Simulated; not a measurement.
## Simulated STM of Ti(0001)-(2x1)-Sb surface alloy

Wanted: filled- and empty-state images of Ti(0001)-(2x1)-Sb surface alloy.

Program: an electronic-structure code. Level of theory: plane-wave DFT, PBE-D3(BJ), built-in PAW, in the first sound run; inputs show where later runs differ. Results are calculated unless marked as measured.

### Step 1. The starting structure

The cell holds 8 atoms: 7 Ti and 1 Sb. Its edges and angles: a = 5.900 Å, b = 2.950 Å, c = 24.327 Å, α = 90.0°, β = 90.0°, γ = 60.0°. Vacuum lies along c.

### Step 2. Relaxation

The structure is relaxed first, because levels and dipoles at a surface follow the positions of the outer atoms.

Contents of input.yaml:

```yaml
crystal:
  lattice:
    - [5.9, 0.0, 0.0]
    - [1.475, 2.5547749412, 0.0]
    - [0.0, 0.0, 24.3269]
  atoms:
    - { symbol: Ti, position: [0.33333333, 0.66666667, 0.3494074461] }
    - { symbol: Ti, position: [0.83333333, 0.66666667, 0.3494074461] }
    - { symbol: Ti, position: [0.0, 0.0, 0.4456918062] }
    - { symbol: Ti, position: [0.5, 0.0, 0.4456918062] }
    - { symbol: Ti, position: [0.33333333, 0.66666667, 0.5419761663] }
    - { symbol: Ti, position: [0.83333333, 0.66666667, 0.5419761663] }
    - { symbol: Ti, position: [0.0, 0.0, 0.6382605264] }
    - { symbol: Sb, position: [0.5, 0.0, 0.6505925539] }
kpoints:
  mp_grid: { grid: [6, 11, 1] }
hamiltonian:
  xc: pbe
  dispersion: d3bj
scf:
  occupations: { method: fermi_dirac, width: 0.1 }
  convergence: { dr2_threshold: 1.0e-08 }
efield:
  axis: 3
  dipole_correction: true
  ramp_position: 0.97
  ramp_width: 0.06
relax:
  f_tol: 0.015
  max_steps: 90
  constraints: [{ sites: [0, 1, 2, 3] }]
output:
  write_potential: true
  write_density: true
  volumetric_format: npy
```

Started as:

```bash
$ dft run input.yaml --threads 2 --pin off --max-ram 3072MiB --backend cpu --events-out ev --progress --plain --runs-dir out
```

Numbers of over 12 decimals in the logs are rounded to 6 here.

Output:

```text
Warning: crystal.symmetry: narrowed to the stabiliser of the k-point mesh — unitary ops 2 → 1; excluded 1 operation that carries a point of the 6×11×1 mesh (shift [0, 0, 0]) off the mesh (the run samples exactly the mesh kpoints.mp_grid names, as under crystal.symmetry.detect: false, and its converged state has the mesh's symmetry, not the crystal's; ε∞, the Born charges and the force constants of a linear response (`dielectric:` by the response, `phonons.method: dfpt`) are averaged over those of the crystal's operations that the state keeps within a tolerance, where `mesh_tensors`, `unaveraged_element` or `gamma_mean_max_change_ev_ang2` stands beside them; [rest of the remark cut]
Engine: dft, x86_64-unknown-linux-gnu
Pseudopotentials: kind: paw
Pseudopotential: Ti, paw, valence charge 12, recommended cutoff 420 eV (normal), Ti.paw
Pseudopotential: Sb, paw, valence charge 15, recommended cutoff 420 eV (normal), Sb.paw
Functional definition: PBE
  parameter kappa = 0.804
  parameter beta = 0.066725
  exchange = pbe_x(kappa = kappa, mu = beta*pi^2/3)
  correlation = pbe_c(beta = beta)
Crystal: 8 atoms, lattice volume = 366.684 Å³
Basis set: ecut = 420 eV, 7061 PW (Γ), exchange–correlation on 80×40×360 points (8 copies of the dense FFT grid, shifted against one another)
Bands: 60, of which v1, the nominal top of the filled ones, is band 50 counted from 1 (49 counted from 0)
Symmetry: 1 space group operations
k-points: 34 of 66 (time reversal used)
Non-local potential: Ti, projectors of the file, l = 0: 3, l = 1: 2, l = 2: 3, l = 3: 1
Non-local potential: Sb, projectors of the file, l = 0: 2, l = 1: 2, l = 2: 2, l = 3: 2
PAW form: soft (Blöchl's): semilocal exchange-correlation on the pseudo side does not see the compensation charge
PAW one-centre angular grid: Ti, 590 points (default); XC on 64 Gauss nodes
PAW one-centre angular grid: Sb, 590 points (default); XC on 64 Gauss nodes
Initial density: superposition of atomic densities (neutral atoms: chi_scale 0, normalization atom), corrected by the library's trained network
Initial wavefunctions: pseudopotential atomic-orbital guess
Functional: x = pbe(κ = 0.804, μ = 0.219515), c = pbe(β = 0.066725)
SCF iter   1: F=—  HF=-23983.994965 eV  |F-HF|=—  |Δ(HF+E_count)|=         —  Δρ=5.98e-3  dr2=8.04e-1  ethr=1.77e-3  p=0.009 e·Å  D=4.33e-3 V/Å  ΔV_dip=-0.11 eV  dr2_dipole=3.92e-2  V_vac-E_F(+/−)=3.98/4.08 eV  ⟨swp⟩=8.9  Hψ=9292  notcnv=0
efield: sawtooth ramp at fractional position 0.9700 (set: `efield.ramp_position`, or a place that a band, a saddle search or an elastic batch's reference lends), width 0.0600; the density the first Hamiltonian is built on has a dipole p = 0.009 e·Å; the dipole correction subtracts the counter field D = 4.33e-3 V/Å, which shifts the + side's vacuum level by -0.11 eV against the − side's; the planar-averaged density in the ramp window peaks in size at 6.1e-5 e/Å³
preconditioner: auto → LDOS  [metal: Δε(μ)=0.033 eV  Ē_g=2.903 eV  σ=0.100 eV  W_gap=0.08  n_scr=56 (ndim 8)  ℏωp=11.1 eV  f_vac=0.536  D(μ)=13.17/eV (n_scr^D=104)  β→1.0]
SCF iter   2: F=—  HF=-23983.977641 eV  |F-HF|=—  |Δ(HF+E_count)|=   1.73e-2  Δρ=1.93e-3  dr2=2.72e-2  ethr=8.12e-4  p=0.050 e·Å  D=2.47e-2 V/Å  ΔV_dip=-0.60 eV  dr2_dipole=5.90e-4  V_vac-E_F(+/−)=3.76/4.36 eV  ⟨swp⟩=2.1  Hψ=2514  notcnv=0
SCF iter   3: F=—  HF=-23983.977684 eV  |F-HF|=—  |Δ(HF+E_count)|=   4.29e-5  Δρ=5.73e-4  dr2=2.70e-3  ethr=2.75e-5  p=0.049 e·Å  D=2.44e-2 V/Å  ΔV_dip=-0.59 eV  dr2_dipole=1.65e-4  V_vac-E_F(+/−)=3.78/4.38 eV  ⟨swp⟩=2.1  Hψ=2714  notcnv=0
SCF iter   4: F=—  HF=-23983.977624 eV  |F-HF|=—  |Δ(HF+E_count)|=   6.03e-5  Δρ=1.48e-4  dr2=1.19e-4  ethr=2.73e-6  p=0.052 e·Å  D=2.58e-2 V/Å  ΔV_dip=-0.63 eV  dr2_dipole=5.88e-7  V_vac-E_F(+/−)=3.78/4.41 eV  ⟨swp⟩=2.1  Hψ=2650  notcnv=0
SCF iter   5: F=—  HF=-23983.977677 eV  |F-HF|=—  |Δ(HF+E_count)|=   5.30e-5  Δρ=8.42e-5  dr2=4.26e-5  ethr=1.21e-7  p=0.053 e·Å  D=2.62e-2 V/Å  ΔV_dip=-0.64 eV  dr2_dipole=6.82e-7  V_vac-E_F(+/−)=3.78/4.42 eV  ⟨swp⟩=3.7  Hψ=4416  notcnv=0
SCF iter   6: F=—  HF=-23983.977669 eV  |F-HF|=—  |Δ(HF+E_count)|=   8.02e-6  Δρ=3.01e-5  dr2=7.52e-6  ethr=4.30e-8  p=0.054 e·Å  D=2.65e-2 V/Å  ΔV_dip=-0.65 eV  dr2_dipole=3.48e-7  V_vac-E_F(+/−)=3.78/4.43 eV  ⟨swp⟩=2.4  Hψ=3467  notcnv=0
SCF iter   7: F=—  HF=-23983.977707 eV  |F-HF|=—  |Δ(HF+E_count)|=   3.86e-5  Δρ=9.80e-6  dr2=8.35e-7  ethr=7.59e-9  p=0.054 e·Å  D=2.67e-2 V/Å  ΔV_dip=-0.65 eV  dr2_dipole=5.72e-8  V_vac-E_F(+/−)=3.78/4.43 eV  ⟨swp⟩=2.0  Hψ=2522  notcnv=0
SCF iter   8: F=—  HF=-23983.977708 eV  |F-HF|=—  |Δ(HF+E_count)|=   2.20e-7  Δρ=3.51e-6  dr2=6.94e-8  ethr=8.43e-10  p=0.054 e·Å  D=2.67e-2 V/Å  ΔV_dip=-0.65 eV  dr2_dipole=2.37e-9  V_vac-E_F(+/−)=3.78/4.43 eV  ⟨swp⟩=2.2  Hψ=3026  notcnv=0
SCF iter   9: F=-23983.977708 eV  HF=-23983.977708 eV  |F-HF|=8.22e-9  |Δ(HF+E_count)|=   5.03e-8  Δρ=1.10e-6  dr2=7.77e-9  ethr=1.01e-11  p=0.054 e·Å  D=2.67e-2 V/Å  ΔV_dip=-0.65 eV  dr2_dipole=1.28e-9  V_vac-E_F(+/−)=3.78/4.43 eV  ⟨swp⟩=11.9  Hψ=15192  notcnv=0
SCF 1 converged in 9 iterations: F = -23983.977708 eV  dr2 = 7.77e-9
  greatest PAW one-centre occupation: 0.999 electrons in one spin orbital (limit 2), on the Ti atom at site 3 (counted from 0), in its partial waves of l = 0
relax step   1: F+E_penalty+E_count = -23983.97770775 eV  Δ(F+E_penalty+E_count) = +0.000e0 eV  max|allowed force component| = 6.499e-1 eV/Å  Δτ_max = 0.0000 Å  (9 SCF iters, accepted)
Initial density: handed on by an earlier stage of this run
Initial wavefunctions: those handed on with the density
SCF iter   1: F=—  HF=-23984.201792 eV  |F-HF|=—  |Δ(HF+E_count)|=         —  Δρ=1.15e-2  dr2=4.62e0  ethr=3.10e-3  p=0.054 e·Å  D=2.67e-2 V/Å  ΔV_dip=-0.65 eV  dr2_dipole=1.00e0  V_vac-E_F(+/−)=3.85/4.50 eV  ⟨swp⟩=4.8  Hψ=4847  notcnv=0
efield: sawtooth ramp at fractional position 0.9700 (set: `efield.ramp_position`, or a place that a band, a saddle search or an elastic batch's reference lends), width 0.0600; the density the first Hamiltonian is built on has a dipole p = 0.054 e·Å; the dipole correction subtracts the counter field D = 2.67e-2 V/Å, which shifts the + side's vacuum level by -0.65 eV against the − side's; the planar-averaged density in the ramp window peaks in size at 5.6e-6 e/Å³
preconditioner: auto → LDOS  [metal: Δε(μ)=0.004 eV  Ē_g=2.956 eV  σ=0.100 eV  W_gap=0.01  n_scr=56 (ndim 8)  ℏωp=11.1 eV  f_vac=0.545  D(μ)=13.00/eV (n_scr^D=104)  β→1.0]
[...]
SCF iter   5: F=—  HF=-23984.110558 eV  |F-HF|=—  |Δ(HF+E_count)|=   1.42e-5  Δρ=6.42e-5  dr2=2.23e-5  ethr=5.07e-7  p=0.047 e·Å  D=2.30e-2 V/Å  ΔV_dip=-0.56 eV  dr2_dipole=7.90e-7  V_vac-E_F(+/−)=3.87/4.43 eV  ⟨swp⟩=2.6  Hψ=3315  notcnv=0
SCF iter   6: F=—  HF=-23984.110523 eV  |F-HF|=—  |Δ(HF+E_count)|=   3.49e-5  Δρ=2.46e-5  dr2=3.58e-6  ethr=2.25e-8  p=0.046 e·Å  D=2.28e-2 V/Å  ΔV_dip=-0.56 eV  dr2_dipole=9.52e-8  V_vac-E_F(+/−)=3.88/4.43 eV  ⟨swp⟩=3.0  Hψ=3813  notcnv=0
SCF iter   7: F=—  HF=-23984.110550 eV  |F-HF|=—  |Δ(HF+E_count)|=   2.63e-5  Δρ=5.55e-6  dr2=2.25e-7  ethr=3.61e-9  p=0.046 e·Å  D=2.28e-2 V/Å  ΔV_dip=-0.55 eV  dr2_dipole=8.40e-9  V_vac-E_F(+/−)=3.88/4.43 eV  ⟨swp⟩=2.4  Hψ=3270  notcnv=0
SCF iter   8: F=—  HF=-23984.110550 eV  |F-HF|=—  |Δ(HF+E_count)|=   2.54e-7  Δρ=2.46e-6  dr2=4.03e-8  ethr=2.28e-10  p=0.046 e·Å  D=2.27e-2 V/Å  ΔV_dip=-0.55 eV  dr2_dipole=1.81e-9  V_vac-E_F(+/−)=3.88/4.43 eV  ⟨swp⟩=3.0  Hψ=4258  notcnv=0
SCF iter   9: F=-23984.110550 eV  HF=-23984.110550 eV  |F-HF|=6.02e-9  |Δ(HF+E_count)|=   1.73e-8  Δρ=6.17e-7  dr2=3.97e-9  ethr=1.01e-11  p=0.046 e·Å  D=2.27e-2 V/Å  ΔV_dip=-0.55 eV  dr2_dipole=1.02e-9  V_vac-E_F(+/−)=3.88/4.43 eV  ⟨swp⟩=11.2  Hψ=15161  notcnv=0
SCF 3 converged in 9 iterations: F = -23984.110550 eV  dr2 = 3.97e-9
relax step   3: F+E_penalty+E_count = -23984.11054998 eV  Δ(F+E_penalty+E_count) = -1.806e-2 eV  max|allowed force component| = 8.731e-2 eV/Å  Δτ_max = 0.0972 Å  (9 SCF iters, accepted)
SCF iter   1: F=—  HF=-23984.112166 eV  |F-HF|=—  |Δ(HF+E_count)|=         —  Δρ=1.08e-3  dr2=2.97e-2  ethr=5.71e-4  p=0.046 e·Å  D=2.27e-2 V/Å  ΔV_dip=-0.55 eV  dr2_dipole=8.97e-4  V_vac-E_F(+/−)=3.87/4.43 eV  ⟨swp⟩=2.0  Hψ=2938  notcnv=0
efield: sawtooth ramp at fractional position 0.9700 (set: `efield.ramp_position`, or a place that a band, a saddle search or an elastic batch's reference lends), width 0.0600; the density the first Hamiltonian is built on has a dipole p = 0.046 e·Å; the dipole correction subtracts the counter field D = 2.27e-2 V/Å, which shifts the + side's vacuum level by -0.55 eV against the − side's; the planar-averaged density in the ramp window peaks in size at 3.5e-6 e/Å³
preconditioner: auto → LDOS  [metal: Δε(μ)=0.006 eV  Ē_g=2.952 eV  σ=0.100 eV  W_gap=0.01  n_scr=56 (ndim 8)  ℏωp=11.1 eV  f_vac=0.545  D(μ)=13.15/eV (n_scr^D=104)  β→1.0]
SCF iter   2: F=—  HF=-23984.111489 eV  |F-HF|=—  |Δ(HF+E_count)|=   6.78e-4  Δρ=2.96e-4  dr2=6.90e-4  ethr=3.00e-5  p=0.045 e·Å  D=2.24e-2 V/Å  ΔV_dip=-0.54 eV  dr2_dipole=9.10e-5  V_vac-E_F(+/−)=3.89/4.43 eV  ⟨swp⟩=1.2  Hψ=2352  notcnv=0
SCF iter   3: F=—  HF=-23984.111505 eV  |F-HF|=—  |Δ(HF+E_count)|=   1.61e-5  Δρ=1.32e-4  dr2=1.45e-4  ethr=6.97e-7  p=0.045 e·Å  D=2.23e-2 V/Å  ΔV_dip=-0.54 eV  dr2_dipole=2.23e-8  V_vac-E_F(+/−)=3.89/4.43 eV  ⟨swp⟩=3.1  Hψ=4167  notcnv=0
SCF iter   4: F=—  HF=-23984.111489 eV  |F-HF|=—  |Δ(HF+E_count)|=   1.60e-5  Δρ=3.17e-5  dr2=1.14e-5  ethr=1.47e-7  p=0.045 e·Å  D=2.24e-2 V/Å  ΔV_dip=-0.54 eV  dr2_dipole=5.26e-8  V_vac-E_F(+/−)=3.89/4.43 eV  ⟨swp⟩=2.2  Hψ=3177  notcnv=0
SCF iter   5: F=—  HF=-23984.111449 eV  |F-HF|=—  |Δ(HF+E_count)|=   3.96e-5  Δρ=8.14e-6  dr2=4.72e-7  ethr=1.15e-8  p=0.045 e·Å  D=2.24e-2 V/Å  ΔV_dip=-0.54 eV  dr2_dipole=3.19e-8  V_vac-E_F(+/−)=3.89/4.43 eV  ⟨swp⟩=2.1  Hψ=2692  notcnv=0
SCF iter   6: F=—  HF=-23984.111478 eV  |F-HF|=—  |Δ(HF+E_count)|=   2.90e-5  Δρ=2.93e-6  dr2=5.00e-8  ethr=4.77e-10  p=0.045 e·Å  D=2.24e-2 V/Å  ΔV_dip=-0.55 eV  dr2_dipole=4.87e-10  V_vac-E_F(+/−)=3.89/4.43 eV  ⟨swp⟩=3.3  Hψ=4065  notcnv=0
SCF iter   7: F=-23984.111478 eV  HF=-23984.111478 eV  |F-HF|=3.59e-9  |Δ(HF+E_count)|=   7.35e-8  Δρ=8.55e-7  dr2=4.39e-9  ethr=1.01e-11  p=0.045 e·Å  D=2.24e-2 V/Å  ΔV_dip=-0.55 eV  dr2_dipole=5.39e-10  V_vac-E_F(+/−)=3.89/4.43 eV  ⟨swp⟩=11.2  Hψ=14800  notcnv=0
SCF 4 converged in 7 iterations: F = -23984.111478 eV  dr2 = 4.39e-9
relax step   4: F+E_penalty+E_count = -23984.11147850 eV  Δ(F+E_penalty+E_count) = -9.285e-4 eV  max|allowed force component| = 8.574e-3 eV/Å  Δτ_max = 0.0173 Å  (7 SCF iters, accepted)
NSCF: frozen V_eff on 34 k-points
the band table was solved once a step of the walk had ended and its energy, with any forces and stress, was formed, with the checks that follow a solve (8997 applications of the Hamiltonian). They found nothing against the state; the energy, forces and stress were not computed again (output.eigenvalues in the input reference)
WARN: The output density's exchange-correlation potential varies sharply where the density is thin. Do not read a vacuum level from v_tot or v_xc, or from such a field of the output density. On a cell that repeats whose density bears no net charge and no dipole along the vacuum's axis use v_es (v_loc + v_h of the components); under efield.dipole_correction with no amplitude use v_es + v_field, which holds any externa [...]
SCF converged after 7 iterations
Free energy (F): -23984.111478 eV
Harris-Foulkes:  -23984.111478 eV  (|F-HF|=3.59e-9)
Internal energy: -23983.682516 eV  (E = F + TS)
E sigma→0 (E₀):  -23983.896997 eV
Entropy (-TS):   -0.428963 eV (-53.620 meV/atom)
Fermi energy:    2.903963 eV
Dipole field:    D = 0.022443 V/Å  (p = 0.045478 e·Å, saw-weighted, corrected)
Work function:   Φ+ = 3.8854 eV   Φ− = 4.4313 eV
Levels:          The Fermi level and band energies are counted from a zero that moves with the ramp; work functions are not
--- Per-component energies (eV) ---
  E_band       = -2254.147151
  E_kinetic    = 2111.793876
  E_local      = -99547.098419  (includes V_loc(G=0)·N_el)
  E_nonlocal   = 424.185906
  E_hartree    = 48699.325996
  E_xc         = -817.891196
  E_vxc        = -946.063207  (∫ρ·V_xc dr)
  E_paw        = -11911.577069  (= ΣΔE_a)
  E_vpaw       = -1695.790498  (= ΣTr[D̂ρ^β])
  E_aug_tail   = 0.000849  (compensation charges beyond the density's cutoff)
  E_efield     = 0.000510  (sawtooth field / dipole correction)
  E_vefield    = 0.179192  (∫n·V_field dr)
  E_ewald      = 37061.253639
  E_disp       = -3.676608  (pairwise vdW)
  E_smearing   = -0.428963  (= −TS)
  E_closure    = -0.000000  (closes the sum)
  Σ components = -23984.111478   (vs F -23984.111478, Δ=0.00e0)
--- Forces (eV/Å), atoms counted from 1 ---
  atom   1  Ti     0.03802045    -0.02093165     0.65495152
  atom   2  Ti    -0.02108030     0.01277045     0.64234595
  atom   3  Ti     0.07893466    -0.04653130    -0.87698675
  atom   4  Ti    -0.09661965     0.05490356    -0.42347231
  atom   5  Ti     0.00857438    -0.00497273    -0.00080310
  atom   6  Ti    -0.00081438     0.00059348     0.00598190
  atom   7  Ti    -0.00495503     0.00296593    -0.00304469
  atom   8  Sb    -0.00206005     0.00120211     0.00100664
  max |Σ_I F_I| component: 2.08e-5 eV/Å
--- Band table (eV; the first three rows and the last of 34) ---
  k-point 0: bands = [... 46 lower, 2.8598, 3.1805, 3.3502, 3.4929, 3.5619, 3.6520, 3.6595, 3.6955, ... 6 higher]
  k-point 1: bands = [... 46 lower, 2.8425, 3.0825, 3.1025, 3.2878, 3.4152, 3.5688, 3.5988, 3.7230, ... 6 higher]
  k-point 2: bands = [... 46 lower, 2.5443, 2.7219, 2.8513, 2.9709, 3.0312, 3.2389, 3.3068, 3.4883, ... 6 higher]
  k-point 33: bands = [... 46 lower, 2.3160, 2.3531, 2.5335, 2.6367, 2.8779, 2.9897, 3.0587, 3.1866, ... 6 higher]
--- Relaxed structure (4 steps of the walk, 4 accepted, 0 SCFs on fresh bases) ---
  F+E_penalty+E_count = -23984.11147850 eV   max|allowed force component| = 8.574e-3 eV/Å
  atoms:
    - { symbol: Ti, position: [0.333333, 0.666667, 0.3494074461] }
    - { symbol: Ti, position: [0.833333, 0.666667, 0.3494074461] }
    - { symbol: Ti, position: [0.0, 0.0, 0.4456918062] }
    - { symbol: Ti, position: [0.5, 0, 0.4456918062] }
    - { symbol: Ti, position: [0.337517, 0.662578, 0.539912] }
    - { symbol: Ti, position: [0.840464, 0.659632, 0.537578] }
    - { symbol: Ti, position: [-0.00846556, 0.00862797, 0.628189] }
    - { symbol: Sb, position: [0.496709, 0.00339894, 0.641542] }
```

Run time: 93 s. Hardware: 2 threads of Intel Xeon Platinum 8488C (Sapphire Rapids), shared host; peak memory 0.97 GiB.

The steps of the relaxation:

```csv
step,energy less that of the first step (eV),largest force component (eV/Å)
1,0.0000,0.6499
2,-0.1148,0.3543
3,-0.1328,0.0873
4,-0.1338,0.0086
```

The atoms that moved most (Å):

```csv
atom,dx,dy,dz,length
Ti7,-0.037,0.022,-0.245,0.249
Sb8,-0.014,0.009,-0.220,0.221
Ti6,0.032,-0.018,-0.107,0.113
Ti5,0.019,-0.010,-0.050,0.055
```

Numbers from this step:

```yaml
energy_at_zero_smearing: -23983.8970 eV
work_function_upper_face: 3.885 eV
work_function_lower_face: 4.431 eV
dipole_along_the_normal: 0.04548 e·Å
step_between_the_vacuum_levels: -0.5460 eV
```

The relaxation took 4 steps and lowered the energy by 0.13 eV; the largest force on the free atoms ends at 0.0086 eV/Å.

The work function of the upper face is 3.89 eV.

[end of part 1 of 3]

[Logs are printed without paths, hosts, clocks, repeated set-up lines and the standing remarks that a program may print on its own settings, such as how far it seeks lower states.]

[Hosts, paths, dates, database ids (printed as entryN), source tags and the programs' standing remarks are cut or masked in the printed files.]
